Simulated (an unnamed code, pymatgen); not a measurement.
## Powder pattern of V₃GaMo₂

Space group P-4m2 (no. 115), a = 3.5354 Å, c = 6.8626 Å.

```
site  atom    x    y       z
  2g    Mo    0  1/2  0.3419
  1b    Ga  1/2  1/2       0
  1a     V    0    0       0
  2g     V    0  1/2  0.7195
```

A made-up structure: cell and coordinates come from a PBEsol relaxation of a made-up starting structure.

Q: Which lines appear with X-rays of λ = 0.4592 Å between 0° and 20°, and how strong are they (lines of intensity 1 or more; no thermal factor)?

```csv
2θ (°),d (Å),I,hkl
7.447,3.5354,1.1,100
7.673,3.4313,2.6,002
8.379,3.1429,16.0,101
10.539,2.4999,28.2,110
10.701,2.4623,37.6,102
11.219,2.3489,100.0,111
11.521,2.2875,51.5,003
13.050,2.0205,91.4,112
13.732,1.9206,12.4,103
14.926,1.7677,62.2,200
15.639,1.6876,9.6,113
16.803,1.5714,1.1,202
17.109,1.5435,3.3,104
17.140,1.5407,5.4,211
18.401,1.4360,16.5,212
18.682,1.4146,12.6,114
18.895,1.3987,47.7,203
```

The strongest lines are 111 at 11.22°, 112 at 13.05° and 200 at 14.93°. These are simulated lines (pymatgen; kinematic powder X-ray diffraction, neutral independent atoms without anomalous dispersion, Lorentz-polarisation factor of an unpolarised beam without monochromator).

Intensity goes as |F|² × multiplicity × Lorentz-polarisation factor, with F = Σ f exp(−B s²) × Σ exp 2πi(hx + ky + lz) over the elements, s = sin θ/λ (f in electrons):

| hkl | s (Å⁻¹) | Mo: f·T × phase sum | Ga: f·T × phase sum | V: f·T × phase sum | abs F | m | LP | I |
| --- | --- | --- | --- | --- | --- | --- | --- | --- |
| 111 | 0.213 | 32.53 × (1.09) | 24.48 × (1.00) | 16.59 × (1.38) | 82.9 | 8 | 206.3 | 100.0 |
| 110 | 0.200 | 33.21 × (-2.00) | 24.95 × (1.00) | 17.01 × (-1.00) | 58.5 | 4 | 234.1 | 28.2 |
| 101 | 0.159 | 35.43 × (0.00+1.68i) | 26.46 × (-1.00) | 18.37 × (1.00-1.96i) | 24.7 | 8 | 371.8 | 16.0 |

For 111, |F| is 60 % of what all atoms in phase would give; for 101 it is 16 %.

Wall times of the underlying runs (V3GaMo2), all on 4 threads of Arm Neoverse V1, shared host:

| program | run | level | atoms | k-mesh | cutoff | wall time |
| --- | --- | --- | --- | --- | --- | --- |
| pymatgen | X-ray powder pattern | – | – | – | – | 1.6 s |
| unnamed code | cell relaxation | PBEsol, spin-polarised | 6 | 8×8×4 | 420 eV | 4.8 min |

[Logs are printed without paths, hosts, clocks, repeated set-up lines and the standing remarks that a program may print on its own settings, such as how far it seeks lower states.]

[A formula made up here can match a known compound.]
